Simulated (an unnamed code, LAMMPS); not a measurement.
# Li+ FSI- in diglyme and fluoroethylene carbonate at 350 K (132 atoms): cost and accuracy of settings, part 3 of 3

Aim: see how far forces, energy, pressure and gap of Li+ FSI- in diglyme and fluoroethylene carbonate at 350 K (132 atoms) move when the settings change, and what each change costs. A setting counts as converged where the r.m.s. difference of forces stays under 1 % of the r.m.s. force.

unnamed code; Kohn-Sham DFT, PBE+D4, PAW (set soft_2), plane waves.

The cell: 33 C, 25 O, 65 H, 5 F, 1 N, 2 S and 1 Li. The network of contacts between molecules at the start is that of the classical potential that made the cell. The density was typed from a rule of thumb and may lie off the real one at this temperature. Sampling is at Γ alone, for a cell whose shortest periodic width is 11 Å.

So far. Step 7 (Functional r2SCAN+D4 (500 eV)): Forces differ from the reference by 189 meV/Å r.m.s., 18 % of their size; the pressure by -2.0 GPa and the gap by +0.51 eV. It took 56 s and 11 cycles; the reference's time can't be set against it, since the two runs asked for unlike analyses. Step 8 (A changed input): The fault in the input: an unknown element (crystal.atoms[0].symbol = "c"). The fix is to type the element's symbol rightly.

## Step 10: The reference in detail (continued)

Electrostatic potential energy in the ab plane at fractional z = 0.080, with atoms of O and H and C and N and S and F within 0.2 Å of it. With pseudopotentials it is smooth inside the atoms' cores, unlike the true potential.

Values in eV, 13 rows by 16 columns, each cell a mean:
```
  5   5   5   2  -1   4  -3  -4   2   5   6   5   4   3   3   4
  4   5   5   5   5   5 -21 -17   5   6   6   5   0 -24 -12   3
  3   4   4   4   4   5   3   4   6   6   5   5 -10 -23  -5   3
  5   4   4   3   2   4   5   5   5   5   5   3 -29 -23   4   5
  5   5   5   4   4   5   4   4   5   5   5   4   2   4   6   5
  5   5   5   5   5   4   2  -9   3   5   5   5   5   5   5   5
  5   5   5   5   4   2  -4 -13   3   5   5   5   5   5   5   4
  4   4   5   5   4  -4   0   4   5   5   5   5   5   5   5   4
  4   4   4   5   5   4   4   5   5   6   6   5   5   4   4   4
  3   4   4   4  -2   0   3   5   6   6   6   5   1 -18 -11  -6
  2   5   5   2 -19 -32 -15  -2   5   6   6   5   3  -5 -33 -24
  4   5   5  -1 -26 -35 -29 -37  -7   6   6   6   5   4 -11  -6
  5   5   5 -21 -36  -6  -5 -12   0   5   6   5   5   4   3   3
```
Columns run along a (11.4 Å; values clipped at the 3rd and 97th percentile), rows up along b (11.4 Å). Atoms in or near the plane, at fractional coordinates: O at (0.80, 0.74), H at (0.46, 0.53), C at (0.92, 0.20), H at (0.83, 0.24), N at (0.46, 0.10), S at (0.33, 0.14), F at (0.25, 0.03).

Mean Löwdin charges: C +0.01, F -0.31, H +0.19, Li +0.77, N -0.82, O -0.40 e (they miss 1.4 % of the electrons, so they add up to more than the cell's charge).

## Step 11: Local order

Bonds and neighbours are counted at the geometry of the runs.

Density 1.17 g/cm³, 11.17 Å³ an atom.

g(r), total and by pair (bins of 0.2 Å):

```
r (Å)  total   H-H   H-C   H-O   H-F   H-S  H-Li
 1.00   2.35  0.00  9.55  0.00  0.00  0.00  0.00
 1.20   1.46  0.00  5.40  0.00  0.00  0.00  0.00
 1.40   1.52  0.00  0.00  0.00  0.00  0.00  0.00
 1.60   0.47  0.40  0.00  0.00  0.00  0.00  0.00
 1.80   0.82  3.28  0.00  0.00  0.00  0.00  0.00
 2.00   1.00  0.21  0.32  4.05  1.34  0.00  0.00
 2.20   1.36  0.79  2.08  1.50  0.75  0.00  0.00
 2.40   1.03  1.39  0.47  0.87  0.31  0.00  0.00
 2.60   1.01  1.31  1.17  1.28  1.07  0.00  0.00
 2.80   0.61  0.72  0.60  0.92  0.92  0.00  2.30
 3.00   0.68  1.32  0.46  0.68  0.59  0.00  0.95
 3.20   0.88  0.94  1.17  0.85  0.35  0.45  1.69
 3.40   0.89  0.77  0.92  1.12  1.40  0.77  0.75
 3.60   0.88  0.90  1.23  0.51  0.83  1.71  3.46
 3.80   0.91  0.89  1.24  0.70  1.12  0.63  0.64
 4.00   1.02  1.27  1.05  0.74  0.45  1.08  0.57
 4.20   1.08  1.12  1.08  1.01  1.03  1.29  0.00
 4.40   1.09  1.30  0.92  1.19  1.20  0.71  1.39
 4.60   1.07  1.09  1.08  1.08  0.94  1.27  0.41
 4.80   1.15  1.31  1.11  1.27  0.55  0.60  1.17
 5.00   0.97  0.94  0.93  1.00  1.23  0.54  0.35
 5.20   1.10  0.80  1.31  0.94  1.07  1.33  0.69
 5.40   0.93  0.76  0.96  1.02  0.74  0.62  0.61
 5.60   0.99  0.93  1.00  0.97  1.10  1.73  1.73
```

Bonds by pair of elements; cutoffs follow the first minimum of g(r), held within bounds set by covalent radii, and pairs that aren't listed don't count as bonded:

```
pair A-B  cutoff (Å)  bonds  mean length (Å)  spread (Å)  shortest (Å)  B about A  A about B
     H-C        1.34     65             1.09        0.03          1.04          1       1.97
     C-C        1.82     11             1.53       0.035          1.47      0.667      0.667
     C-O        1.73     39             1.40       0.063          1.22       1.18       1.56
     C-F        1.62      3             1.35       0.041          1.30      0.091        0.6
     O-S        1.88      4             1.46       0.011          1.45       0.16          2
    O-Li        2.48      4             1.93       0.092          1.80       0.16          4
     F-S        1.98      2             1.57       0.007          1.56        0.4          1
     S-N        1.94      2             1.54       0.001          1.54          1          2
```

How many atoms have how many bonded neighbours:

| element | mean | 1 | 2 | 3 | 4 |
| --- | --- | --- | --- | --- | --- |
| C | 3.91 | 0 | 0 | 3 | 30 |
| F | 1 | 5 | 0 | 0 | 0 |
| H | 1 | 65 | 0 | 0 | 0 |
| Li | 4 | 0 | 0 | 0 | 1 |
| N | 2 | 0 | 1 | 0 | 0 |
| O | 1.88 | 5 | 18 | 2 | 0 |
| S | 4 | 0 | 0 | 0 | 2 |

Rings of the network by King's shortest-path rule, up to 12 atoms, one path for each pair of neighbours; H, halogens, alkali and alkaline-earth atoms are left out, and the last column divides by all other atoms, bonded or not:

```
ring size (atoms)  rings  per network atom
                5      3             0.049
```

Counting bonds as in the table, 91 % of C atoms have 4, all F atoms have 1, all H atoms have 1 and all Li atoms have 4 bonded neighbours. All rings counted have 5 atoms.

Local excerpt of 10 atoms (numbers count through the whole input) about S128, which bears the longest force; x, y, z are measured from there.

| atom | x | y | z | distance (Å) | bonds | Löwdin charge (e) | Fx | Fy | Fz (eV/Å) |
| --- | --- | --- | --- | --- | --- | --- | --- | --- | --- |
| S128 | 0.00 | 0.00 | 0.00 | 0.00 | 4 | 2.42 | -0.08 | -3.90 | -3.89 |
| O129 | -0.27 | -1.26 | 0.66 | 1.45 | 1 | -0.75 | 0.19 | 0.45 | 0.80 |
| O130 | -0.64 | 0.08 | -1.32 | 1.47 | 1 | -0.77 | -0.15 | 0.84 | 0.79 |
| N123 | 0.10 | 1.27 | 0.86 | 1.54 | 2 | -0.82 | 0.88 | 0.62 | 0.63 |
| F131 | 1.49 | -0.18 | -0.46 | 1.57 | 1 | -0.40 | 1.72 | 0.46 | 0.32 |
| F127 | -2.23 | 0.47 | 0.88 | 2.44 | 1 | -0.41 | -1.32 | -1.09 | -0.64 |
| S124 | -1.33 | 1.72 | 1.21 | 2.49 | 4 | 2.42 | -2.82 | 1.51 | 3.13 |
| O126 | -1.86 | 2.74 | 0.34 | 3.33 | 2 | -0.74 | 0.17 | 0.64 | -0.19 |
| H112 | -2.56 | -1.97 | -1.12 | 3.42 | 1 | 0.23 | 0.12 | 0.09 | 0.49 |
| H110 | -0.12 | -3.25 | -1.14 | 3.45 | 1 | 0.22 | -1.18 | -0.81 | -0.24 |

The column of bonds counts only the pairs H-C within 1.34 Å, C-C within 1.82 Å, C-O within 1.73 Å, C-F within 1.62 Å, O-S within 1.88 Å, O-Li within 2.48 Å, F-S within 1.98 Å, S-N within 1.94 Å; other neighbours, such as metal atoms beside each other in a compound, aren't counted, and periodic images can show an atom twice.

## Step 12: What came out

| Item | Value |
| --- | --- |
| free energy per atom | -226.6801 eV/atom |
| pressure | 2.249 GPa |
| r.m.s. force component | 1.064 eV/Å |
| gap (highest filled to lowest empty level) | 2.913 eV |
| wall time of the 5 DFT runs | 4.5 min |

In words: No finished run tests a higher cutoff or a denser k-mesh on its own, so convergence there is open. Of the numerical variants, support functions low (0.54 %) stays within 1 % of the reference; cutoff 350 eV (2.4 %) and cutoff 200 eV (70 %) lie over 1 %. The change to functional r2SCAN+D4 (500 eV) moves the forces by 189 meV/Å r.m.s. (18 %). At 132 atoms the run with support functions low takes roughly 7.8 times the time of plane waves (whose run also made extra analyses, so the like-for-like ratio is larger), in 14 SCF cycles against 11. Differences between support functions and plane waves include what basis error the plane-wave run still has.

Between filled and empty levels lie 2.91 eV (at Γ alone); a semilocal functional tends to put such gaps too low. In a disordered cell it changes from sample to sample and from frame to frame. Counting bonds as in the table, 91 % of C atoms have 4, all F atoms have 1, all H atoms have 1 and all Li atoms have 4 bonded neighbours.

**Limits.** The force components of 1.1 eV/Å r.m.s. hold both thermal displacement and the mismatch between the potential that made the cell and DFT, above all in bond lengths inside molecules. The pressure of 2.2 GPa is that of one thermal frame, in which the classical model's bond lengths enter as well as the volume, without the kinetic term and with the strain of bonds inside molecules.

Measured cost of this study's runs, whether or not they are used above (LiH65C33S2NO25F5, 132 atoms), on shared hosts:

| program | run | level | k-mesh | cutoff | hardware | wall time |
| --- | --- | --- | --- | --- | --- | --- |
| unnamed code | SCF and DOS | PBE+D4 | 1×1×1 | 420 eV | 4 threads of Arm Neoverse V2 | 22 s |
| unnamed code | SCF and DOS | PBE+D4 | 1×1×1 | 350 eV | 4 threads of Arm Neoverse V2 | 16 s |
| unnamed code | SCF and DOS | PBE+D4, low-accuracy support functions | 1×1×1 | 420 eV | 4 threads of Arm Neoverse V2 | 2.8 min |
| unnamed code | SCF and DOS (altered settings) | PBE+D4 | 1×1×1 | 200 eV | 4 threads of Arm Neoverse V2 | 9.7 s |
| unnamed code | SCF and DOS | r2SCAN+D4 | 1×1×1 | 500 eV | 4 threads of Arm Neoverse V2 | 56 s |
| unnamed code | SCF (ended with an error) | PBE+D4 | – | – | 4 threads of Arm Neoverse V2 | 0.02 s |

[Logs are printed without paths, hosts, clocks, repeated set-up lines and the standing remarks that a program may print on its own settings, such as how far it seeks lower states.]

[Hosts, paths, dates, database ids (printed as entryN), source tags and the programs' standing remarks are cut or masked in the printed files.]
